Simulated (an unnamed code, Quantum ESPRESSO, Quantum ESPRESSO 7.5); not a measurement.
# Ballistic transmission: Al(111) with one reversed stacking step (an intrinsic fault)

Aim: the zero-bias transmission with pwcond for this junction: Al(111) with one reversed stacking step (an intrinsic fault).

Program: Quantum ESPRESSO 7.5. Level of theory: plane-wave DFT, PBE, GBRV ultrasoft pseudopotentials (cross-check by the unnamed code with PAW datasets). Results are calculated unless marked as measured.

## Step 1: The starting structure

The cell holds 20 atoms: 20 Al. Cell: a = 2.857 Å, b = 2.857 Å, c = 46.650 Å, α = 90.0°, β = 90.0°, γ = 60.0°. It derives from Al. Regions: left lead, 9 atoms (9 Al); channel, 2 atoms (2 Al); right lead, 9 atoms (9 Al). The structure is stacked along c, and the current runs across the ab planes.

## Step 2: Self-consistent run

One periodic cell holds a stretch of lead, the junction and more lead; the atoms stay as built.

Contents of scf.in:

```
&control
  prefix = 'scf'
  outdir = './out'
  pseudo_dir = './pseudo'
  calculation = 'scf'
  tprnfor = .true.
/
&system
  ibrav = 0
  nat = 20
  ntyp = 1
  ecutwfc = 40
  ecutrho = 200
  occupations = 'smearing'
  smearing = 'mv'
  degauss = 0.01
/
&electrons
  conv_thr = 1e-07
  mixing_beta = 0.25
  electron_maxstep = 120
  mixing_mode = 'local-TF'
/
ATOMIC_SPECIES
  Al  26.9815  al_pbe_v1.uspp.F.UPF
CELL_PARAMETERS angstrom
  2.85671139599365 0.00000000000000 0.00000000000000
  1.42835569799683 2.47398464021101 0.00000000000000
  0.00000000000000 0.00000000000000 46.64990175052176
ATOMIC_POSITIONS crystal
  Al  0.000000000000 0.000000000000 0.000000000000
  Al  0.333333333000 0.333333333000 0.050000000000
  Al  0.666666667000 0.666666667000 0.100000000000
  Al  0.000000000000 0.000000000000 0.150000000000
  Al  0.333333333000 0.333333333000 0.200000000000
  Al  0.666666667000 0.666666667000 0.250000000000
  Al  0.000000000000 0.000000000000 0.300000000000
  Al  0.333333333000 0.333333333000 0.350000000000
  Al  0.666666667000 0.666666667000 0.400000000000
  Al  0.333333333000 0.333333333000 0.450000000000
  Al  0.666666667000 0.666666667000 0.500000000000
  Al  0.000000000000 0.000000000000 0.550000000000
  Al  0.333333333000 0.333333333000 0.600000000000
  Al  0.666666667000 0.666666667000 0.650000000000
  Al  0.000000000000 0.000000000000 0.700000000000
  Al  0.333333333000 0.333333333000 0.750000000000
  Al  0.666666667000 0.666666667000 0.800000000000
  Al  0.000000000000 0.000000000000 0.850000000000
  Al  0.333333333000 0.333333333000 0.900000000000
  Al  0.666666667000 0.666666667000 0.950000000000
K_POINTS automatic
  10 10 1 0 0 0
```

Launch:

```console
OMP_NUM_THREADS=1 mpirun -n 2 pw.x -nk 2 -in scf.in > scf.out
```

The log of the run:

```text
Program PWSCF v.7.5 starts
[citation notice left out]

     Parallel version (MPI & OpenMP), running on       2 processor cores
     Number of MPI processes:                 2
     Threads/MPI process:                     1

     MPI processes distributed on     1 nodes
[...]
Current dimensions of program PWSCF are:
     Max number of different atomic species (ntypx) = 10
     Max number of k-points (npk) =  40000
     Max angular momentum in pseudopotentials (lmaxx) =  4
     Message from routine setup:
     using ibrav=0 with symmetry is DISCOURAGED, use correct ibrav instead

     K-points division:     npool     =       2
     Subspace diagonalization in iterative solution of the eigenvalue problem:
     a serial algorithm will be used

     G-vector sticks info
     --------------------
     sticks:   dense  smooth     PW     G-vecs:    dense   smooth      PW
     Sum         397     313    109               105865    75883   13857

     Using Slab Decomposition

     bravais-lattice index     =            0
     lattice parameter (alat)  =       5.3984  a.u.
     unit-cell volume          =    2224.9010 (a.u.)^3
     number of atoms/cell      =           20
     number of atomic types    =            1
     number of electrons       =        60.00
     number of Kohn-Sham states=           36
     kinetic-energy cutoff     =      40.0000  Ry
     charge density cutoff     =     200.0000  Ry
     scf convergence threshold =      1.0E-07
     mixing beta               =       0.2500
     number of iterations used =            8  local-TF  mixing
     Exchange-correlation= SLA  PW   PBE  PBE
                           (   1   4   3   4   0   0   0)

     celldm(1)=   5.398402  celldm(2)=   0.000000  celldm(3)=   0.000000
     celldm(4)=   0.000000  celldm(5)=   0.000000  celldm(6)=   0.000000

     crystal axes: (cart. coord. in units of alat)
               a(1) = (   1.000000   0.000000   0.000000 )
               a(2) = (   0.500000   0.866025   0.000000 )
               a(3) = (   0.000000   0.000000  16.329932 )

     reciprocal axes: (cart. coord. in units 2 pi/alat)
               b(1) = (  1.000000 -0.577350  0.000000 )
               b(2) = (  0.000000  1.154701  0.000000 )
               b(3) = (  0.000000  0.000000  0.061237 )

     PseudoPot. # 1 for Al read from file:
     ./pseudo/al_pbe_v1.uspp.F.UPF
     Pseudo is Ultrasoft + core correction, Zval =  3.0
     Generated by new atomic code, or converted to UPF format
     Using radial grid of  893 points,  3 beta functions with:
                l(1) =   0
                l(2) =   1
                l(3) =   2
     Q(r) pseudized with  8 coefficients,  rinner =    0.900   0.900   0.900
                                                       0.900   0.900

     atomic species   valence    mass     pseudopotential
     Al                3.00    26.98150     Al( 1.00)

      6 Sym. Ops. (no inversion) found

   Cartesian axes

     site n.     atom                  positions (alat units)
         1        Al     tau(   1) = (   0.0000000   0.0000000   0.0000000  )
         2        Al     tau(   2) = (   0.5000000   0.2886751   0.8164966  )
         3        Al     tau(   3) = (   1.0000000   0.5773503   1.6329932  )
         4        Al     tau(   4) = (   0.0000000   0.0000000   2.4494897  )
         5        Al     tau(   5) = (   0.5000000   0.2886751   3.2659863  )
         6        Al     tau(   6) = (   1.0000000   0.5773503   4.0824829  )
         7        Al     tau(   7) = (   0.0000000   0.0000000   4.8989795  )
         8        Al     tau(   8) = (   0.5000000   0.2886751   5.7154761  )
         9        Al     tau(   9) = (   1.0000000   0.5773503   6.5319726  )
        10        Al     tau(  10) = (   0.5000000   0.2886751   7.3484692  )
        11        Al     tau(  11) = (   1.0000000   0.5773503   8.1649658  )
        12        Al     tau(  12) = (   0.0000000   0.0000000   8.9814624  )
        13        Al     tau(  13) = (   0.5000000   0.2886751   9.7979590  )
        14        Al     tau(  14) = (   1.0000000   0.5773503  10.6144556  )
        15        Al     tau(  15) = (   0.0000000   0.0000000  11.4309521  )
        16        Al     tau(  16) = (   0.5000000   0.2886751  12.2474487  )
        17        Al     tau(  17) = (   1.0000000   0.5773503  13.0639453  )
        18        Al     tau(  18) = (   0.0000000   0.0000000  13.8804419  )
        19        Al     tau(  19) = (   0.5000000   0.2886751  14.6969385  )
        20        Al     tau(  20) = (   1.0000000   0.5773503  15.5134350  )

     number of k points=    14  Marzari-Vanderbilt smearing, width (Ry)=  0.0100
                       cart. coord. in units 2pi/alat
        k(    1) = (   0.0000000   0.0000000   0.0000000), wk =   0.0200000
        k(    2) = (   0.0000000   0.1154701   0.0000000), wk =   0.1200000
        k(    3) = (   0.0000000   0.2309401   0.0000000), wk =   0.1200000
        k(    4) = (   0.0000000   0.3464102   0.0000000), wk =   0.1200000
        k(    5) = (   0.0000000   0.4618802   0.0000000), wk =   0.1200000
        k(    6) = (   0.0000000  -0.5773503   0.0000000), wk =   0.0600000
        k(    7) = (   0.1000000   0.1732051   0.0000000), wk =   0.1200000
        k(    8) = (   0.1000000   0.2886751   0.0000000), wk =   0.2400000
        k(    9) = (   0.1000000   0.4041452   0.0000000), wk =   0.2400000
        k(   10) = (   0.1000000  -0.6350853   0.0000000), wk =   0.2400000
[...]
k(   14) = (   0.3000000  -0.6350853   0.0000000), wk =   0.1200000

     Dense  grid:   105865 G-vectors     FFT dimensions: (  25,  25, 400)

     Smooth grid:    75883 G-vectors     FFT dimensions: (  24,  24, 360)

     Estimated max dynamical RAM per process >     225.29 MB

     Estimated total dynamical RAM >     424.74 MB

     Initial potential from superposition of free atoms

     starting charge      59.9507, renormalised to      60.0000
     Starting wfcs are   80 randomized atomic wfcs

     total cpu time spent up to now is        3.5 secs

     per-process dynamical memory:   139.4 Mb

     Self-consistent Calculation

     iteration #  1     ecut=    40.00 Ry     beta= 0.25
     Davidson diagonalization with overlap
     ethr =  1.00E-02,  avg # of iterations =  2.9

     Threshold (ethr) on eigenvalues was too large:
     Diagonalizing with lowered threshold

     Davidson diagonalization with overlap
     ethr =  2.22E-04,  avg # of iterations =  5.4

     total cpu time spent up to now is       14.1 secs

     total energy              =    -134.13999181 Ry
[...]
total energy              =    -134.11443477 Ry
     estimated scf accuracy    <       0.02970137 Ry

     iteration # 10     ecut=    40.00 Ry     beta= 0.25
[...]
total energy              =    -134.11458733 Ry
     estimated scf accuracy    <       0.01211281 Ry

     iteration # 11     ecut=    40.00 Ry     beta= 0.25
[...]
total energy              =    -134.11449717 Ry
     estimated scf accuracy    <       0.01096761 Ry

     iteration # 12     ecut=    40.00 Ry     beta= 0.25
[...]
total energy              =    -134.11459682 Ry
     estimated scf accuracy    <       0.00858160 Ry

     iteration # 13     ecut=    40.00 Ry     beta= 0.25
[...]
total energy              =    -134.11453193 Ry
     estimated scf accuracy    <       0.00978853 Ry

     iteration # 14     ecut=    40.00 Ry     beta= 0.25
[...]
total energy              =    -134.11423410 Ry
     estimated scf accuracy    <       0.00721027 Ry

[...]
iteration # 35     ecut=    40.00 Ry     beta= 0.25
[...]
total energy              =    -134.11444603 Ry
     estimated scf accuracy    <       0.00000186 Ry

     iteration # 36     ecut=    40.00 Ry     beta= 0.25
[...]
total energy              =    -134.11444592 Ry
     estimated scf accuracy    <       0.00000052 Ry

     iteration # 37     ecut=    40.00 Ry     beta= 0.25
[...]
total energy              =    -134.11444597 Ry
     estimated scf accuracy    <       0.00001013 Ry

     iteration # 38     ecut=    40.00 Ry     beta= 0.25
[...]
total energy              =    -134.11444597 Ry
     estimated scf accuracy    <       0.00000166 Ry

     iteration # 39     ecut=    40.00 Ry     beta= 0.25
[...]
total energy              =    -134.11444605 Ry
     estimated scf accuracy    <       0.00000021 Ry

     iteration # 40     ecut=    40.00 Ry     beta= 0.25
[...]
total energy              =    -134.11444604 Ry
     estimated scf accuracy    <       0.00000034 Ry

     iteration # 41     ecut=    40.00 Ry     beta= 0.25
[...]
total energy              =    -134.11444604 Ry
     estimated scf accuracy    <       0.00000011 Ry

     iteration # 42     ecut=    40.00 Ry     beta= 0.25
[...]
End of self-consistent calculation

          k = 0.0000 0.0000 0.0000 (  9717 PWs)   bands (ev):

    -3.2606  -3.1997  -3.1850  -2.9934  -2.9809  -2.6483  -2.6475  -2.1749
    -2.1728  -1.5665  -1.5660  -0.8268  -0.8264   0.0429   0.0434   1.0399
     1.0411   2.1607   2.1625   3.2894   3.5393   4.7861   4.7872   6.2657
     6.2661   7.8584   7.8589   9.5580   9.5585  11.3579  11.3579  13.2471
    13.2486  15.2105  15.2147  17.2232

          k = 0.0000 0.1155 0.0000 (  9653 PWs)   bands (ev):

    -3.0187  -2.9579  -2.9432  -2.7520  -2.7394  -2.4073  -2.4065  -1.9346
    -1.9325  -1.3271  -1.3266  -0.5886  -0.5882   0.2796   0.2802   1.2749
     1.2762   2.3933   2.3953   3.5160   3.7738   5.0136   5.0151   6.4880
     6.4900   8.0736   8.0776   9.7618   9.7699  11.5401  11.5581  13.3796
    13.4284  15.1193  15.3292  15.3779

          k = 0.0000 0.2309 0.0000 (  9567 PWs)   bands (ev):

    -2.2952  -2.2346  -2.2200  -2.0296  -2.0171  -1.6865  -1.6857  -1.2160
    -1.2138  -0.6114  -0.6107   0.1234   0.1243   0.9869   0.9884   1.9762
     1.9789   3.0867   3.0912   4.1940   4.4688   5.6823   5.6961   7.1298
     7.1585   8.6612   8.7290  10.1913  10.3948  11.3256  11.7253  11.8434
    11.9407  11.9837  12.0489  12.1687

          k = 0.0000 0.3464 0.0000 (  9518 PWs)   bands (ev):

    -1.0963  -1.0362  -1.0218  -0.8328  -0.8204  -0.4926  -0.4915  -0.0260
    -0.0233   0.5727   0.5753   1.3000   1.3043   2.1535   2.1608   3.1287
     3.1419   4.2169   4.2423   5.3088   5.5762   6.6593   6.8083   7.6675
     8.0185   8.1737   8.2319   8.4043   8.6471   8.7653   9.0070   9.1352
     9.2005   9.4242   9.7328   9.8052

          k = 0.0000 0.4619 0.0000 (  9420 PWs)   bands (ev):

     0.5667   0.6260   0.6402   0.8269   0.8390   1.1611   1.1652   1.6203
     1.6275   2.2075   2.2187   2.9172   2.9368   3.7394   3.7764   4.6415
     4.7159   5.2249   5.2747   5.2985   5.3726   5.4605   5.4936   5.6194
     5.8057   5.9023   6.2707   6.5811   6.8376   6.9715   7.1268   7.5358
     7.5891   7.7619   8.3416   8.4447

          k = 0.0000-0.5774 0.0000 (  9408 PWs)   bands (ev):

     2.6643   2.6800   2.7305   2.7312   2.7332   2.7611   2.9218   2.9235
     2.9309   2.9546   3.2145   3.2435   3.2461   3.2717   3.6711   3.6925
     3.7222   3.8061   4.1916   4.2441   4.2972   4.3702   4.7120   4.8255
     5.0060   5.0748   5.8361   5.9065   5.9588   6.4423   6.7884   6.8584
     7.0096   7.1514   7.8476   7.9215

[...]
the Fermi energy is     8.1132 ev

!    total energy              =    -134.11444603 Ry
     estimated scf accuracy    <          9.2E-09 Ry
     smearing contrib. (-TS)   =      -0.00217084 Ry
     internal energy E=F+TS    =    -134.11227520 Ry

     The total energy is F=E-TS. E is the sum of the following terms:
     one-electron contribution =      59.69443242 Ry
     hartree contribution      =       0.16257677 Ry
     xc contribution           =     -85.87149069 Ry
     ewald contribution        =    -108.09779370 Ry

     convergence has been achieved in  42 iterations

     Forces acting on atoms (cartesian axes, Ry/au):

     atom    1 type  1   force =     0.00000000    0.00000000   -0.00024727
     atom    2 type  1   force =     0.00000000    0.00000000    0.00017838
     atom    3 type  1   force =     0.00000000    0.00000000    0.00025794
     atom    4 type  1   force =     0.00000000    0.00000000   -0.00066131
     atom    5 type  1   force =     0.00000000    0.00000000   -0.00019461
     atom    6 type  1   force =     0.00000000    0.00000000   -0.00108886
     atom    7 type  1   force =     0.00000000    0.00000000    0.00133791
     atom    8 type  1   force =     0.00000000    0.00000000    0.00021675
     atom    9 type  1   force =     0.00000000    0.00000000   -0.00044003
     atom   10 type  1   force =     0.00000000    0.00000000    0.00044636
     atom   11 type  1   force =     0.00000000    0.00000000   -0.00021706
     atom   12 type  1   force =     0.00000000    0.00000000   -0.00134641
     atom   13 type  1   force =     0.00000000    0.00000000    0.00108537
     atom   14 type  1   force =     0.00000000    0.00000000    0.00019632
     atom   15 type  1   force =     0.00000000    0.00000000    0.00066338
     atom   16 type  1   force =     0.00000000    0.00000000   -0.00025573
     atom   17 type  1   force =     0.00000000    0.00000000   -0.00017703
     atom   18 type  1   force =     0.00000000    0.00000000    0.00024591
     atom   19 type  1   force =     0.00000000    0.00000000   -0.00004208
     atom   20 type  1   force =     0.00000000    0.00000000    0.00004208

     Total force =     0.002780     Total SCF correction =     0.000181

[...]
=------------------------------------------------------------------------------=
   JOB DONE.
=------------------------------------------------------------------------------=
```

The job ended after 3.1 min (2 MPI ranks of Arm Neoverse V2, shared host; peak memory 0.44 GiB).

This step gave:

```
free energy  : -1824.7200 eV
Fermi energy : 8.113 eV
```

The program's own clock; routines nest. Time by routine:

| routine | wall time (s) | calls |
| --- | --- | --- |
| PWSCF | 188.4 | 1 |
| electrons | 183.8 | 1 |
| c_bands | 147.8 | 43 |
| cegterg | 125 | 301 |
| h_psi | 95.55 | 894 |
| fftw | 75.85 | 58140 |
| vloc_psi | 67.87 | 894 |
| sum_band | 26.25 | 43 |
| calbec | 20.27 | 1223 |
| add_vuspsi | 13.81 | 894 |
| s_psi | 13.76 | 894 |
| h_psi:calbec | 13.62 | 894 |
| mix_rho | 3.48 | 43 |
| init_run | 3.43 | 1 |

The run needed 42 iterations to bring the estimated error under 1e-07 Ry; the largest force on any atom, held or free, is 0.03 eV/Å.

(Continued in part 2 of 4.)

[Logs are printed without paths, hosts, clocks, repeated set-up lines and the standing remarks that a program may print on its own settings, such as how far it seeks lower states.]

[Hosts, paths, dates, database ids (printed as entryN), source tags and the programs' standing remarks are cut or masked in the printed files.]

[Maps of the electrostatic potential energy from the unnamed code leave out the sawtooth potential of an applied field or a dipole correction, so their vacuum need not be flat; planar profiles and work functions include it.]
